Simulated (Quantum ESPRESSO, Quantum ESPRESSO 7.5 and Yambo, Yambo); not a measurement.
**BaBrF (1T monolayer (Janus)): G0W0 with Yambo, start to end**

How does a plane-wave GW calculation on BaBrF (1T monolayer (Janus)) run from the first input to the gap?

Calculated with Quantum ESPRESSO 7.5 and Yambo 5.3.0; PBE and many-body steps on it, plane waves.

## 1. The starting structure

The cell holds 3 atoms: 1 Ba, 1 F and 1 Br. Cell: a = 4.446 Å, b = 4.446 Å, c = 16.000 Å, α = 90.0°, β = 90.0°, γ = 120.0°. Vacuum lies along c.

The structure was relaxed with PBE. The runs that relaxed it are not among those shown. Spin-orbit coupling is left out unless a step names it.

## 2. Ground state

This step: Quantum ESPRESSO 7.5; DFT, PBE, plane waves, norm-conserving pseudopotentials.

The ground-state density comes first.

Contents of pw.in:

```
&control
  calculation = 'scf'
  prefix = 'x'
  outdir = 'o'
  pseudo_dir = 'pseudo'
/
&system
  ibrav = 0
  nat = 3
  ntyp = 3
  ecutwfc = 76.0
  nbnd = 22
  force_symmorphic = .true.
/
&electrons
  conv_thr = 1e-10
  electron_maxstep = 80
  mixing_beta = 0.5
/
ATOMIC_SPECIES
  Ba 137.33 Ba.upf
  F 18.998 F.upf
  Br 79.904 Br.upf
CELL_PARAMETERS angstrom
  4.4459468596 0.0000000001 0.0000000000
  -2.2229734299 3.8503029243 0.0000000000
  0.0000000000 0.0000000000 16.0000000000
ATOMIC_POSITIONS crystal
  Ba 0.0000000000 0.0000000000 0.5225558664
  F 0.3333333333 0.6666666667 0.5728697011
  Br 0.6666666667 0.3333333333 0.4045744325
K_POINTS automatic
  9 9 1 0 0 0
```

Started as:

```bash
$ OMP_NUM_THREADS=1 mpirun -n 4 pw.x -nk 4 -in pw.in > pw.out
```

The log of the run:

```text
Program PWSCF v.7.5 starts

     This program is part of the open-source Quantum ESPRESSO suite
     for quantum simulation of materials; please cite
         "P. Giannozzi et al., J. Phys.:Condens. Matter 21 395502 (2009);
         "P. Giannozzi et al., J. Phys.:Condens. Matter 29 465901 (2017);
         "P. Giannozzi et al., J. Chem. Phys. 152 154105 (2020);
     in publications or presentations arising from this work. More details at
     Message from routine setup:
     using ibrav=0 with symmetry is DISCOURAGED, use correct ibrav instead

     G-vector sticks info

     bravais-lattice index     =            0
     lattice parameter (alat)  =       8.4016  a.u.
     unit-cell volume          =    1848.3140 (a.u.)^3
     number of atoms/cell      =            3
     number of atomic types    =            3
     number of electrons       =        34.00
     number of Kohn-Sham states=           22
     kinetic-energy cutoff     =      76.0000  Ry
     charge density cutoff     =     304.0000  Ry
     scf convergence threshold =      1.0E-10
     mixing beta               =       0.5000
     number of iterations used =            8  plain     mixing
     Exchange-correlation= PBE
                           (   1   4   3   4   0   0   0)

     celldm(1)=   8.401622  celldm(2)=   0.000000  celldm(3)=   0.000000
     celldm(4)=   0.000000  celldm(5)=   0.000000  celldm(6)=   0.000000

     crystal axes: (cart. coord. in units of alat)
               a(1) = (   1.000000   0.000000   0.000000 )
               a(2) = (  -0.500000   0.866025   0.000000 )
               a(3) = (   0.000000   0.000000   3.598783 )

     reciprocal axes: (cart. coord. in units 2 pi/alat)
               b(1) = (  1.000000  0.577350 -0.000000 )
               b(2) = ( -0.000000  1.154701  0.000000 )
               b(3) = (  0.000000 -0.000000  0.277872 )
     Pseudo is Norm-conserving + core correction, Zval = 10.0
     Generated using ONCVPSP code by D. R. Hamann
     Using radial grid of 1958 points,  6 beta functions with:
     Pseudo is Norm-conserving + core correction, Zval =  7.0
     Generated using ONCVPSP code by D. R. Hamann
     Using radial grid of  832 points,  5 beta functions with:
     Pseudo is Norm-conserving + core correction, Zval = 17.0
     Generated using ONCVPSP code by D. R. Hamann
     Using radial grid of 1098 points,  6 beta functions with:
     Ba               10.00   137.33000     Ba( 1.00)
     F                 7.00    18.99800     F ( 1.00)
     Br               17.00    79.90400     Br( 1.00)

      6 Sym. Ops. (no inversion) found

   Cartesian axes

     site n.     atom                  positions (alat units)
         1        Ba     tau(   1) = (   0.0000000   0.0000000   1.8805654  )
         2        F      tau(   2) = (  -0.0000000   0.5773503   2.0616340  )
         3        Br     tau(   3) = (   0.5000000   0.2886751   1.4559758  )

     number of k points=    12
                       cart. coord. in units 2pi/alat
        k(    1) = (   0.0000000   0.0000000   0.0000000), wk =   0.0246914
        k(    2) = (  -0.0000000   0.1283001   0.0000000), wk =   0.1481481
        k(    3) = (  -0.0000000   0.2566001   0.0000000), wk =   0.1481481
        k(    4) = (  -0.0000000   0.3849002   0.0000000), wk =   0.1481481
        k(    5) = (  -0.0000000   0.5132002   0.0000000), wk =   0.1481481
        k(    6) = (   0.1111111   0.1924501   0.0000000), wk =   0.1481481
        k(    7) = (   0.1111111   0.3207501   0.0000000), wk =   0.2962963
        k(    8) = (   0.1111111   0.4490502   0.0000000), wk =   0.2962963
        k(    9) = (   0.1111111   0.5773503   0.0000000), wk =   0.1481481
        k(   10) = (   0.2222222   0.3849002   0.0000000), wk =   0.1481481
        k(   11) = (   0.2222222   0.5132002   0.0000000), wk =   0.2962963
        k(   12) = (   0.3333333   0.5773503   0.0000000), wk =   0.0493827

     Dense  grid:   165425 G-vectors     FFT dimensions: (  48,  48, 180)

     Initial potential from superposition of free atoms

     starting charge      33.9834, renormalised to      34.0000
     Starting wfcs are   18 randomized atomic wfcs +    4 random wfcs

     per-process dynamical memory:   118.0 Mb

     Self-consistent Calculation

     iteration #  1     ecut=    76.00 Ry     beta= 0.50

     Threshold (ethr) on eigenvalues was too large:
     Diagonalizing with lowered threshold

     total energy              =    -376.61612116 Ry
     estimated scf accuracy    <       0.32225333 Ry

     iteration #  2     ecut=    76.00 Ry     beta= 0.50

     total energy              =    -376.69270386 Ry
     estimated scf accuracy    <       0.07197739 Ry

     iteration #  3     ecut=    76.00 Ry     beta= 0.50

     total energy              =    -376.70541229 Ry
     estimated scf accuracy    <       0.00629062 Ry

     iteration #  4     ecut=    76.00 Ry     beta= 0.50

     total energy              =    -376.70606136 Ry
     estimated scf accuracy    <       0.00061216 Ry

     iteration #  5     ecut=    76.00 Ry     beta= 0.50

     total energy              =    -376.70615214 Ry
     estimated scf accuracy    <       0.00004075 Ry

     iteration #  6     ecut=    76.00 Ry     beta= 0.50

     total energy              =    -376.70616158 Ry
     estimated scf accuracy    <       0.00000521 Ry

     iteration #  7     ecut=    76.00 Ry     beta= 0.50

     total energy              =    -376.70616246 Ry
     estimated scf accuracy    <       0.00000026 Ry

     iteration #  8     ecut=    76.00 Ry     beta= 0.50

     total energy              =    -376.70616255 Ry
     estimated scf accuracy    <       0.00000002 Ry

     iteration #  9     ecut=    76.00 Ry     beta= 0.50

     total energy              =    -376.70616256 Ry
     estimated scf accuracy    <          1.2E-09 Ry

     iteration # 10     ecut=    76.00 Ry     beta= 0.50

     total energy              =    -376.70616256 Ry
     estimated scf accuracy    <          1.4E-10 Ry

     iteration # 11     ecut=    76.00 Ry     beta= 0.50

     End of self-consistent calculation

          k = 0.0000 0.0000 0.0000 ( 20657 PWs)   bands (ev):

   -61.1712 -61.1707 -61.1707 -61.1618 -61.1618 -28.5571 -23.7573 -15.4992
   -13.5585 -13.5585 -13.4157  -5.7314  -5.7314  -5.4237  -3.5768  -3.0340
    -3.0340   1.2539   2.7543   3.1904   3.2433   3.2433

          k =-0.0000 0.1283 0.0000 ( 20724 PWs)   bands (ev):

   -61.1712 -61.1707 -61.1707 -61.1618 -61.1618 -28.5487 -23.7706 -15.4945
   -13.5753 -13.5717 -13.4248  -5.7306  -5.6926  -5.4001  -3.5281  -3.1508
    -3.0595   1.4003   2.7100   3.1780   3.3572   3.3976

          k =-0.0000 0.2566 0.0000 ( 20710 PWs)   bands (ev):

   -61.1712 -61.1707 -61.1707 -61.1618 -61.1618 -28.5272 -23.8045 -15.4810
   -13.6359 -13.6172 -13.4177  -5.7128  -5.5968  -5.3498  -3.5144  -3.3168
    -3.1191   1.7338   2.5466   3.4010   3.6617   3.6898

          k =-0.0000 0.3849 0.0000 ( 20672 PWs)   bands (ev):

     [... further k-points ...]

     highest occupied, lowest unoccupied level (ev):    -3.0340    1.2539

!    total energy              =    -376.70616256 Ry
     estimated scf accuracy    <          7.4E-12 Ry

     The total energy is the sum of the following terms:
     one-electron contribution =    -867.00623094 Ry
     hartree contribution      =     430.41564846 Ry
     xc contribution           =     -69.05966095 Ry
     ewald contribution        =     128.94408086 Ry

     convergence has been achieved in  11 iterations

     XML data file, charge density, pseudopotentials, collected wavefunctions

=------------------------------------------------------------------------------=
   JOB DONE.
=------------------------------------------------------------------------------=
```

It took 31 s on 4 MPI ranks of Arm Neoverse V1, shared host; peak memory 0.88 GiB.

This step gave:

```
total energy               : -5125.3484 eV
gap                        : 4.288 eV
k of the valence top       : 0, 0, 0
k of the conduction bottom : 0, 0, 0
least direct gap           : 4.288 eV
```

The gap is direct, at Γ.

## 3. Bands along the symmetry lines

Levels along a band path, at the cheap level, show where the edges lie and whether the meshes to come will hold them.

Contents of pw.in:

```
&control
  calculation = 'bands'
  prefix = 'x'
  outdir = 'o'
  pseudo_dir = 'pseudo'
/
&system
  ibrav = 0
  nat = 3
  ntyp = 3
  ecutwfc = 76.0
  nbnd = 23
  force_symmorphic = .true.
/
&electrons
  conv_thr = 1e-9
  electron_maxstep = 80
  diago_full_acc = .true.
  diago_thr_init = 5e-6
/
ATOMIC_SPECIES
  Ba 137.33 Ba.upf
  F 18.998 F.upf
  Br 79.904 Br.upf
CELL_PARAMETERS angstrom
  4.4459468596 0.0000000001 0.0000000000
  -2.2229734299 3.8503029243 0.0000000000
  0.0000000000 0.0000000000 16.0000000000
ATOMIC_POSITIONS crystal
  Ba 0.0000000000 0.0000000000 0.5225558664
  F 0.3333333333 0.6666666667 0.5728697011
  Br 0.6666666667 0.3333333333 0.4045744325
K_POINTS crystal
  25
  0.00000000 0.00000000 0.00000000 1
  0.06250000 0.00000000 0.00000000 1
  0.12500000 0.00000000 0.00000000 1
  0.18750000 0.00000000 0.00000000 1
  0.25000000 0.00000000 0.00000000 1
  0.31250000 0.00000000 0.00000000 1
  0.37500000 0.00000000 0.00000000 1
  0.43750000 0.00000000 0.00000000 1
  0.50000000 0.00000000 0.00000000 1
  0.47916667 0.04166667 0.00000000 1
  0.45833333 0.08333333 0.00000000 1
  0.43750000 0.12500000 0.00000000 1
  0.41666666 0.16666666 0.00000000 1
  0.39583333 0.20833333 0.00000000 1
  0.37500000 0.25000000 0.00000000 1
  0.35416666 0.29166666 0.00000000 1
  0.33333333 0.33333333 0.00000000 1
  0.29166666 0.29166666 0.00000000 1
  0.25000000 0.25000000 0.00000000 1
  0.20833333 0.20833333 0.00000000 1
  0.16666666 0.16666666 0.00000000 1
  0.12500000 0.12500000 0.00000000 1
  0.08333333 0.08333333 0.00000000 1
  0.04166667 0.04166667 0.00000000 1
  0.00000000 0.00000000 0.00000000 1
```

The log of the run:

```text
[banner, memory and clock lines left out]
Program PWSCF v.7.5 starts

     Atomic positions and unit cell read from directory:
     o/x.save/

     Message from routine setup:
     using ibrav=0 with symmetry is DISCOURAGED, use correct ibrav instead

     G-vector sticks info

     bravais-lattice index     =            0
     lattice parameter (alat)  =       8.4016  a.u.
     unit-cell volume          =    1848.3140 (a.u.)^3
     number of atoms/cell      =            3
     number of atomic types    =            3
     number of electrons       =        34.00
     number of Kohn-Sham states=           23
     kinetic-energy cutoff     =      76.0000  Ry
     charge density cutoff     =     304.0000  Ry
     Exchange-correlation= PBE
                           (   1   4   3   4   0   0   0)

     celldm(1)=   8.401622  celldm(2)=   0.000000  celldm(3)=   0.000000
     celldm(4)=   0.000000  celldm(5)=   0.000000  celldm(6)=   0.000000

     crystal axes: (cart. coord. in units of alat)
               a(1) = (   1.000000   0.000000   0.000000 )
               a(2) = (  -0.500000   0.866025   0.000000 )
               a(3) = (   0.000000   0.000000   3.598783 )

     reciprocal axes: (cart. coord. in units 2 pi/alat)
               b(1) = (  1.000000  0.577350 -0.000000 )
               b(2) = ( -0.000000  1.154701  0.000000 )
               b(3) = (  0.000000 -0.000000  0.277872 )
     Pseudo is Norm-conserving + core correction, Zval = 10.0
     Generated using ONCVPSP code by D. R. Hamann
     Using radial grid of 1958 points,  6 beta functions with:
     Pseudo is Norm-conserving + core correction, Zval =  7.0
     Generated using ONCVPSP code by D. R. Hamann
     Using radial grid of  832 points,  5 beta functions with:
     Pseudo is Norm-conserving + core correction, Zval = 17.0
     Generated using ONCVPSP code by D. R. Hamann
     Using radial grid of 1098 points,  6 beta functions with:
     Ba               10.00   137.33000     Ba( 1.00)
     F                 7.00    18.99800     F ( 1.00)
     Br               17.00    79.90400     Br( 1.00)

      6 Sym. Ops. (no inversion) found

   Cartesian axes

     site n.     atom                  positions (alat units)
         1        Ba     tau(   1) = (   0.0000000   0.0000000   1.8805654  )
         2        F      tau(   2) = (  -0.0000000   0.5773503   2.0616340  )
         3        Br     tau(   3) = (   0.5000000   0.2886751   1.4559758  )

     number of k points=    25
                       cart. coord. in units 2pi/alat
        k(    1) = (   0.0000000   0.0000000   0.0000000), wk =   0.0800000
        k(    2) = (   0.0625000   0.0360844   0.0000000), wk =   0.0800000
        k(    3) = (   0.1250000   0.0721688   0.0000000), wk =   0.0800000
[...]
[... 13 further rows ...]
        k(   24) = (   0.0416667   0.0721688   0.0000000), wk =   0.0800000
        k(   25) = (   0.0000000   0.0000000   0.0000000), wk =   0.0800000

     Dense  grid:   165425 G-vectors     FFT dimensions: (  48,  48, 180)

     The potential is recalculated from file :
     o/x.save/charge-density

     Starting wfcs are   18 randomized atomic wfcs +    5 random wfcs

     Band Structure Calculation

     End of band structure calculation

          k = 0.0000 0.0000 0.0000 ( 20657 PWs)   bands (ev):

   -61.1712 -61.1707 -61.1707 -61.1618 -61.1618 -28.5571 -23.7573 -15.4991
   -13.5585 -13.5585 -13.4157  -5.7315  -5.7315  -5.4237  -3.5768  -3.0340
    -3.0340   1.2539   2.7543   3.1904   3.2433   3.2433   3.5692

          k = 0.0625 0.0361 0.0000 ( 20709 PWs)   bands (ev):

   -61.1712 -61.1707 -61.1707 -61.1618 -61.1618 -28.5544 -23.7616 -15.4977
[...]
-3.0424   1.3028   2.7476   3.1521   3.2800   3.3130   3.6051

          k = 0.1250 0.0722 0.0000 ( 20718 PWs)   bands (ev):

[...]
-3.0658   1.4355   2.6924   3.1986   3.3865   3.4259   3.6927

[...]
k = 0.0417 0.0722 0.0000 ( 20705 PWs)   bands (ev):

[...]
-3.0454   1.3186   2.7436   3.1524   3.2845   3.3344   3.6159

          k = 0.0000 0.0000 0.0000 ( 20657 PWs)   bands (ev):

   -61.1712 -61.1707 -61.1707 -61.1618 -61.1618 -28.5571 -23.7573 -15.4991
   -13.5585 -13.5585 -13.4157  -5.7315  -5.7315  -5.4237  -3.5768  -3.0340
    -3.0340   1.2539   2.7543   3.1904   3.2433   3.2433   3.5692

     XML data file, pseudopotentials, collected wavefunctions
```

It took 31 s on 4 MPI ranks; peak memory 0.64 GiB; 2 min of CPU time.

Numbers from this step:

| Property | Result |
| --- | --- |
| gap | 4.288 eV |
| k of the valence top | 0, 0, 0 |
| k of the conduction bottom | 0, 0, 0 |
| least direct gap | 4.288 eV |

The gap is 4.288 eV, as in the run before at this level.

The electronic bands at the labelled points (eV, zero at the top of the highest filled band):

```
  point  band 14  band 15  band 16  band 17  band 18  band 19  band 20  band 21
      Γ    -2.39    -0.54     0.00     0.00     4.29     5.79     6.22     6.28
halfway    -2.30    -0.52    -0.29    -0.10     4.86     5.55     6.49     6.79
      M    -2.20    -0.68    -0.35    -0.18     5.08     5.84     6.77     7.36
halfway    -2.23    -0.65    -0.35    -0.28     5.18     5.92     6.90     7.06
      K    -2.27    -0.62    -0.38    -0.33     5.24     6.06     6.86     7.05
halfway    -2.29    -0.54    -0.28    -0.17     4.99     5.61     6.35     6.94
      Γ    -2.39    -0.54     0.00     0.00     4.29     5.79     6.22     6.28
```

The electronic bands as a text plot (rows in eV, shown from -8.0 to 6.3 only):

```
    6.0 |++++++           ++++++++++++++++++++++++++      +++++++
    5.4 |      +++++++++++++  ++++++++++++++++++++++++++++
    4.8 |      ++++++++     ++                      +++++++++
    4.2 |++++++                                              ++++
    3.6 |
    3.0 |
    2.4 |
    1.8 |
    1.2 |
    0.6 |
    0.0 |**************************              ****************
   -0.6 |********************************************************
   -1.2 |
   -1.8 |
   -2.3 |********************************************************
   -2.9 |***********************                    *************
   -3.5 |
   -4.1 |
   -4.7 |
   -5.3 |
   -5.9 |
   -6.5 |
   -7.1 |
   -7.7 |
         Γ                   M           K                      Γ
```

[end of part 1 of 3]

[Paths, hosts, dates, memory and timing lines, banners, echoed tables and standing remarks are left out of the program output.]

[Logs are printed without paths, hosts, clocks, repeated set-up lines and the standing remarks that a program may print on its own settings, such as how far it seeks lower states.]

[Runs of the session that timed out or met a known fault of the program may be left out.]

[Hosts, paths, dates, database ids (printed as entryN), source tags and the programs' standing remarks are cut or masked in the printed files.]
